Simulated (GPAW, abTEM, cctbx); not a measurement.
# Nb3Si: the scripts behind a bonding study

Short scripts, each with its output. The structure was built from the Cu3Au structure type, with a starting volume within about 10 % of a database entry's, and then relaxed; it need not be the stable form.

## 1. Build the all-electron density and subtract free atoms

```text
cell
1.0
     4.064192200    0.000000000    0.000000000
     0.000000000    4.064192200    0.000000000
     0.000000000    0.000000000    4.064192200
Nb Si
3 1
Direct
0.000000000 0.500000000 0.500000000
0.500000000 0.000000000 0.500000000
0.500000000 0.500000000 0.000000000
0.000000000 0.000000000 0.000000000
```

```python
import numpy as np
from ase.io import read
from ase.units import Bohr
from gpaw import GPAW, PW, FermiDirac
from gpaw.calculator import GPAW as OldGPAW
from gpaw.mpi import serial_comm, world
from scipy.special import erfc
from scipy.spatial import cKDTree

atoms = read("cell.vasp")
atoms.calc = GPAW(mode=PW(450), xc="PBE", kpts={"size": (6, 6, 6), "gamma": True},
                 occupations=FermiDirac(0.1), maxiter=120, symmetry={"tolerance": 1e-5}, txt="scf.txt")
atoms.get_potential_energy()
rho = atoms.calc.get_all_electron_density(gridrefinement=2)
moments = atoms.get_magnetic_moments() if atoms.calc.get_number_of_spins() == 2 else np.zeros(len(atoms))
total = atoms.get_magnetic_moment() if moments.any() else 0.0
if world.rank == 0:
    free = OldGPAW(mode=PW(450), xc="PBE", txt=None, communicator=serial_comm)
    neutral = atoms.copy()
    neutral.set_initial_magnetic_moments(None)
    free.initialize(neutral)
    free.set_positions(neutral)
    drho = rho - free.get_all_electron_density(gridrefinement=2)
    # GPAW starts from confined atoms: exchange their smooth part for that of the datasets' free atoms
    h = np.stack(np.meshgrid(*[np.fft.fftfreq(n, 1 / n) for n in drho.shape], indexing="ij"), -1)
    gabs = np.linalg.norm(h @ atoms.cell.reciprocal(), axis=-1)
    tails = np.fft.fftn(free.get_pseudo_density(gridrefinement=2))
    g, form, v0 = np.linspace(0, gabs.max(), 1500), {}, 0
    for e in set(atoms.symbols):
        idx = atoms.symbols.search(e)
        d = free.setups[idx[0]].data
        r, w = d.rgd.r_g * Bohr, d.rgd.r_g**2 * d.rgd.dr_g
        j0 = np.sinc(2 * g[:, None] * r)
        smooth = sum(f * p**2 for f, p in zip(d.f_j, d.phit_jg)) + np.sqrt(4 * np.pi) * d.nct_g
        full = sum(f * p**2 for f, p in zip(d.f_j, d.phi_jg)) + np.sqrt(4 * np.pi) * d.nc_g
        phase = sum(np.exp(-2j * np.pi * h @ s) for s in atoms.get_scaled_positions()[idx])
        tails -= np.interp(gabs, g, j0 @ (smooth * w)) * phase * drho.size / atoms.get_volume()
        form[e] = j0 @ (full * w)
        v0 += 2 * np.pi / 3 * 14.3996 * (full * w * r**2).sum() * len(idx)  # V A^3
    tails *= 0.5 * erfc((gabs - 1.8) / 0.25)  # the tails differ at long wavelengths alone
    drho += np.fft.ifftn(tails).real  # crystal minus superposed spherical free atoms
    np.save("drho.npy", drho)
    dv = atoms.get_volume() / drho.size
    print("grid", drho.shape, " electrons %.3f" % (rho.sum() * dv), " moved by bonding %.3f e" % (abs(drho).sum() * dv / 2))
    pts = np.indices(drho.shape).reshape(3, -1).T / drho.shape @ atoms.cell
    shifts = (np.indices((3, 3, 3)).reshape(3, -1).T - 1) @ atoms.cell
    images = (atoms.positions[None] + shifts[:, None]).reshape(-1, 3)
    dist, idx = cKDTree(images).query(pts, k=4)
    out = drho.ravel()[dist[:, 0] > 0.5]
    print("deformation density beyond 0.5 A of the nuclei: max %.3f, min %.3f e/A^3" % (out.max(), out.min()))
    tie = dist < dist[:, :1] + 1e-4
    q = -np.bincount((idx % len(atoms))[tie], (drho.ravel()[:, None] / tie.sum(1, keepdims=True) * tie)[tie], len(atoms)) * dv
    print("atom        x       y       z   Voronoi charge  moment")
    for a, s, c, m in zip(atoms, atoms.get_scaled_positions(), q, moments):
        print("%-2s%-3d %7.4f %7.4f %7.4f %10.3f %10.2f" % (a.symbol, a.index + 1, *s, c, m))
    np.savez("free.npz", g=g, **form)
    print("mean inner potential of superposed free atoms %.3f V" % (v0 / atoms.get_volume()))
    print("total magnetic moment %.3f muB" % total)
```

```console
$ OMP_NUM_THREADS=1 mpirun -n 4 gpaw python run.py > gpaw.log
```

```text
grid (40, 40, 40)  electrons 137.000  moved by bonding 1.398 e
deformation density beyond 0.5 A of the nuclei: max 0.073, min -0.312 e/A^3
atom        x       y       z   Voronoi charge  moment
Nb1    0.0000  0.5000  0.5000      0.095       0.00
Nb2    0.5000  0.0000  0.5000      0.095       0.00
Nb3    0.5000  0.5000  0.0000      0.095       0.00
Si4    0.0000  0.0000  0.0000     -0.286       0.00
mean inner potential of superposed free atoms 26.834 V
total magnetic moment 0.000 muB
```

Time: 12 s on 4 cores of Arm Neoverse N1 (shared host), peak memory 0.77 GiB.

## 2. Fourier-transform the difference

```python
from cctbx import adptbx, crystal, miller, xray
from cctbx.eltbx import tiny_pse
import numpy as np

cs = crystal.symmetry(unit_cell=(4.0642, 4.0642, 4.0642, 90, 90, 90), space_group_symbol='Hall: -P 4 2 3')  # Pm-3m
atoms = [  # label, site, U (iso, or U11 U22 U33 U12 U13 U23 in A^2), occupancy
    ("Nb1", (0, 0.5, 0.5), 0.0000, 1),
    ("Si1", (0, 0, 0), 0.0000, 1),
]
xs = xray.structure(crystal_symmetry=cs)
for label, site, u, occ in atoms:
    u = adptbx.u_cif_as_u_star(cs.unit_cell(), u) if isinstance(u, tuple) else u
    xs.add_scatterer(xray.scatterer(label, site=site, u=u, occupancy=occ))
xs.scattering_type_registry(table="wk1995")
drho = np.load("drho.npy")
T = np.array([[1, 0, 0], [0, 1, 0], [0, 0, 1]])  # conventional axes in terms of the primitive ones
dF = np.fft.ifftn(drho) * 67.13094  # electrons a conventional cell, indexed by primitive hkl
ms = miller.build_set(cs, anomalous_flag=False, d_min=0.9).sort("resolution")
iam = ms.structure_factors_from_scatterers(xs, algorithm="direct").f_calc()
p1 = xs.expand_to_p1()
z = np.array([tiny_pse.table(sc.scattering_type).atomic_number() for sc in p1.scatterers()])
x = np.array(p1.sites_frac())
free = np.load("free.npz")
print("static structure factors of the conventional cell: F in electrons, V (Mott-Bethe) in volts")
print("   h  k  l      d  |F| table  |F| free   |F| DFT   change   |V| free  |V| DFT  change %")
for h, d, table in list(zip(ms.indices(), ms.d_spacings().data(), iam.data()))[:16]:
    df = dF[tuple(np.rint(np.linalg.solve(T, h)).astype(int))]
    phase = np.exp(2j * np.pi * x @ h)
    f = sum(np.interp(1 / d, free["g"], free[sc.scattering_type]) * p for sc, p in zip(p1.scatterers(), phase))
    fz = (z * phase).sum()
    c = 14.3996 * d * d / (np.pi * cs.unit_cell().volume())
    v0, v1 = abs(fz - f) * c, abs(fz - f - df) * c
    print("%4d%3d%3d %7.4f %9.3f %9.3f %9.3f %8.3f %9.3f %8.3f %8s" % (h + (d, abs(table), abs(f), abs(f + df), abs(f + df) - abs(f), v0, v1, "%.1f" % (100 * (v1 / v0 - 1)) if v0 > 0.02 else "-")))
```

```console
$ python run.py
```

```text
static structure factors of the conventional cell: F in electrons, V (Mott-Bethe) in volts
   h  k  l      d  |F| table  |F| free   |F| DFT   change   |V| free  |V| DFT  change %
   0  1  0  4.0642    24.881    24.830    24.773   -0.057     2.448    2.511      2.6
   0  1  1  2.8738    23.415    23.376    23.105   -0.271     2.044    2.196      7.5
   1  1  1  2.3465   104.406   104.341   103.681   -0.661    12.277   12.526      2.0
   0  2  0  2.0321    99.195    99.115    98.455   -0.659    10.682   10.867      1.7
   0  2  1  1.8176    20.258    20.244    20.133   -0.111     1.524    1.549      1.6
   1  2  1  1.6592    19.447    19.457    19.561    0.104     1.418    1.398     -1.4
   0  2  2  1.4369    85.209    85.305    85.532    0.227     7.288    7.256     -0.4
   1  2  2  1.3547    17.569    17.635    17.850    0.215     1.174    1.147     -2.3
   0  3  0  1.3547    17.569    17.635    17.851    0.216     1.174    1.146     -2.3
   0  3  1  1.2852    17.094    17.167    17.216    0.049     1.109    1.103     -0.5
   1  3  1  1.2254    78.535    78.676    78.819    0.144     5.980    5.965     -0.2
   2  2  2  1.1732    76.733    76.863    77.125    0.261     5.652    5.627     -0.4
   0  3  2  1.1272    15.988    16.052    16.016   -0.036     0.950    0.953      0.3
   1  3  2  1.0862    15.699    15.754    15.693   -0.061     0.906    0.911      0.5
   0  4  0  1.0160    70.877    70.905    70.867   -0.038     4.659    4.661      0.1
   2  3  2  0.9857    14.992    15.014    14.985   -0.029     0.795    0.797      0.2
```

Time: 0.45 s on 1 core of Arm Neoverse N1 (shared host), peak memory 0.07 GiB.

## 3. Rock the beam across one reflection

```python
import abtem
import numpy as np
from ase.build import make_supercell
from ase.io import read

abtem.config.set({"dask.lazy": False, "fft": "fftw", "diagnostics.progress_bar": False})
M = [[0, -1, 0], [1, 0, 0], [0, 0, 1]]  # rows: x, y and beam direction in the primitive cell's axes
unit = make_supercell(read("cell.vasp"), M)
unit.set_cell(list(unit.cell.lengths()) + [90, 90, 90], scale_atoms=True)
unit.positions[:, 2] += 1.0160  # keeps atomic planes off the slice boundaries
unit.wrap()
slab = unit * (1, 1, 220)
print(slab.get_chemical_formula(), "| box %.2f x %.2f x %.2f A" % tuple(slab.cell.lengths()))

# change of the potential by bonding, from the DFT deformation density (Poisson's equation term by term)
drho = np.load("drho.npy")
prim = read("cell.vasp")
h = np.stack(np.meshgrid(*[np.fft.fftfreq(n, 1 / n) for n in drho.shape], indexing="ij"), -1).reshape(-1, 3).astype(int)
g2 = ((h @ prim.cell.reciprocal()) ** 2).sum(1)
keep = (g2 > 0) & (g2 < 2.5**2)
shape = (91, 91, 24)
vg = np.zeros(shape, complex)
hm = h[keep] @ np.array(M).T
move = np.exp(-2j * np.pi * hm[:, 2] * (1.0160 / unit.cell[2, 2] - 0.5 / shape[2]))  # the same shift, sampled at mid-points
vg[tuple(hm.T % np.array(shape)[:, None])] = -14.3996 / np.pi * (np.fft.fftn(drho).ravel() / drho.size)[keep] / g2[keep] * move
dV = np.fft.ifftn(vg).real * vg.size
dV = dV.reshape(91, 91, 2, 12).mean(3) * unit.cell[2, 2] / 2  # V A, projected in each slice
dV = np.tile(dV.transpose(2, 0, 1), (220, 1, 1))


def build(atoms):
    p = abtem.Potential(atoms, gpts=(91, 91), slice_thickness=[slab.cell[2, 2] / 440] * 440,
                        parametrization="lobato", projection="infinite", exit_planes=110).build()
    p.array[:] += BONDING * dV
    return p


def potentials():
    yield build(slab)  # atoms at rest


for label, BONDING in (("IAM", 0.0), ("DFT", 1.0)):
    print("=====", label)
    potential = build(slab)
    print("grid", potential.gpts, "slices", potential.num_slices)
    thickness = potential.exit_thicknesses
    h = np.array(M) @ np.linalg.solve(np.array([[1, 0, 0], [0, 1, 0], [0, 0, 1]]), [1, 0, 0])
    ix, iy = round(h[0]) * 1, round(h[1]) * 1
    gxy = h[:2] / unit.cell.lengths()[:2]
    along = gxy / np.hypot(*gxy)
    across = np.array([-along[1], along[0]])
    bragg = 500 * abtem.PlaneWave(energy=100000).wavelength * np.hypot(*gxy)
    print("Bragg angle %.3f mrad; beam tilted 55 mrad off the zone axis across the row" % bragg)
    print("dark-field intensity of 1 0 0 against tilt along the row, in Bragg angles")
    print("  t (A)" + "".join("%8.2f" % s for s in [0.2, 0.4, 0.6, 0.8, 1.0, 1.2, 1.4, 1.6, 1.8, 2.0, 2.2, 2.4, 2.6]))
    rows = []
    row = [(n * ix, n * iy) for n in range(-8, 9)]
    for s in [0.2, 0.4, 0.6, 0.8, 1.0, 1.2, 1.4, 1.6, 1.8, 2.0, 2.2, 2.4, 2.6]:
        tilt = -s * bragg * along + 55 * across
        dp = abtem.PlaneWave(energy=100000, tilt=tuple(tilt)).multislice(potential).diffraction_patterns(max_angle="valid").array
        rows.append(dp[:, dp.shape[1] // 2 + ix, dp.shape[2] // 2 + iy])
        if s == 1.0:
            cx, cy = dp.shape[1] // 2, dp.shape[2] // 2
            share = sum(dp[:, cx + i, cy + j] for i, j in row if abs(i) < cx and abs(j) < cy) / dp.sum(axis=(1, 2))
            total = dp.sum(axis=(1, 2))
    for t, a in list(zip(thickness, np.array(rows).T))[1:]:
        print("%7.1f" % t + "".join("%8.4f" % v for v in a))
    print("at the Bragg tilt, share in the row:", share[1:].round(3).tolist(), "total:", total[1:].round(3).tolist())
```

```console
$ python run.py
```

```text
Nb660Si220 | box 4.06 x 4.06 x 894.12 A
===== IAM
grid (91, 91) slices 440
Bragg angle 4.554 mrad; beam tilted 55 mrad off the zone axis across the row
dark-field intensity of 1 0 0 against tilt along the row, in Bragg angles
  t (A)    0.20    0.40    0.60    0.80    1.00    1.20    1.40    1.60    1.80    2.00    2.20    2.40    2.60
  223.5  0.1762  0.1707  0.1422  0.1147  0.1054  0.1149  0.1422  0.1703  0.1756  0.1494  0.1190  0.0830  0.0548
  447.1  0.2266  0.2077  0.1480  0.0049  0.0056  0.0051  0.1481  0.2069  0.2265  0.2111  0.1803  0.1423  0.0475
  670.6  0.0541  0.0513  0.0637  0.0844  0.1404  0.0863  0.0638  0.0511  0.0548  0.0493  0.0441  0.0296  0.0295
  894.1  0.0255  0.0181  0.0231  0.0184  0.0880  0.0188  0.0228  0.0180  0.0251  0.0695  0.0243  0.0060  0.0037
at the Bragg tilt, share in the row: [0.3799999952316284, 0.39500001072883606, 0.49900001287460327, 0.4129999876022339] total: [0.984000027179718, 0.9739999771118164, 0.9639999866485596, 0.9520000219345093]
===== DFT
grid (91, 91) slices 440
Bragg angle 4.554 mrad; beam tilted 55 mrad off the zone axis across the row
dark-field intensity of 1 0 0 against tilt along the row, in Bragg angles
  t (A)    0.20    0.40    0.60    0.80    1.00    1.20    1.40    1.60    1.80    2.00    2.20    2.40    2.60
  223.5  0.1772  0.1705  0.1410  0.1130  0.1035  0.1131  0.1409  0.1700  0.1765  0.1518  0.1230  0.0881  0.0600
  447.1  0.2185  0.1954  0.1403  0.0045  0.0040  0.0048  0.1403  0.1945  0.2187  0.2065  0.1763  0.1383  0.0469
  670.6  0.0478  0.0391  0.0552  0.0965  0.1217  0.0985  0.0552  0.0389  0.0484  0.0393  0.0354  0.0238  0.0273
  894.1  0.0307  0.0265  0.0290  0.0218  0.0849  0.0224  0.0286  0.0263  0.0302  0.0837  0.0309  0.0101  0.0051
at the Bragg tilt, share in the row: [0.3840000033378601, 0.3930000066757202, 0.49799999594688416, 0.4099999964237213] total: [0.984000027179718, 0.9739999771118164, 0.9639999866485596, 0.9520000219345093]
```

Time: 26 s.

[Outputs are excerpts: Python notices, other lines and further rows are left out; steps that failed or that the build refused (PBEsol, TPSS) are not shown.]

[Logs are printed without paths, hosts, clocks, repeated set-up lines and the standing remarks that a program may print on its own settings, such as how far it seeks lower states.]
